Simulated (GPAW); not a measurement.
Entries from a set of simulations; values are calculated unless marked as measured.

```xyz
10
Lattice="9.000 0.000 0.000 0.000 9.000 0.000 0.000 0.000 29.200" Properties=species:S:1:pos:R:3 subject="A Pb chain with one bond drawn out: a series of junctions" method="GPAW LCAO, PAW setups; Landauer transmission from Green's functions with principal layers (ASE), zero bias" program="GPAW 26.7.0" settings_of_one_run="stretch 0.2 Å, DZP basis, PBE, grid spacing 0.2 Å, smearing width 0.1 eV, energies (-3, 3, 0.075) eV, broadening 0.0001 eV, 13 k-points along the leads, period 8.7 Å, temperature 200 K, bias (0.1, 0.2, 0.5, 1, 1.5, 2) V" cost="9 runs, 11 min in all on 1 thread of Arm Neoverse N1, shared host (the runs of this entry)" notes="The geometry was built from estimated bond lengths and not relaxed, so the numbers describe this model structure. Spin-orbit coupling is left out, which matters for the heavy atoms here. The currents use the zero-bias T(E) throughout, which holds only while the bias is small against the distance to the nearest feature. Atomic orbitals end short of the vacuum, so tunnelling across a wide gap comes out too low." conductance_first_and_last_member="2.94 and 0.0212 G₀" largest_and_smallest="2.94 and 0.0212 G₀"
Pb    4.500    4.500    1.450
Pb    4.500    4.500    4.350
Pb    4.500    4.500    7.250
Pb    4.500    4.500   10.150
Pb    4.500    4.500   13.050
Pb    4.500    4.500   16.150
Pb    4.500    4.500   19.050
Pb    4.500    4.500   21.950
Pb    4.500    4.500   24.850
Pb    4.500    4.500   27.750
```

[Logs are printed without paths, hosts, clocks, repeated set-up lines and the standing remarks that a program may print on its own settings, such as how far it seeks lower states.]

[Hosts, paths, dates, database ids (printed as entryN), source tags and the programs' standing remarks are cut or masked in the printed files.]
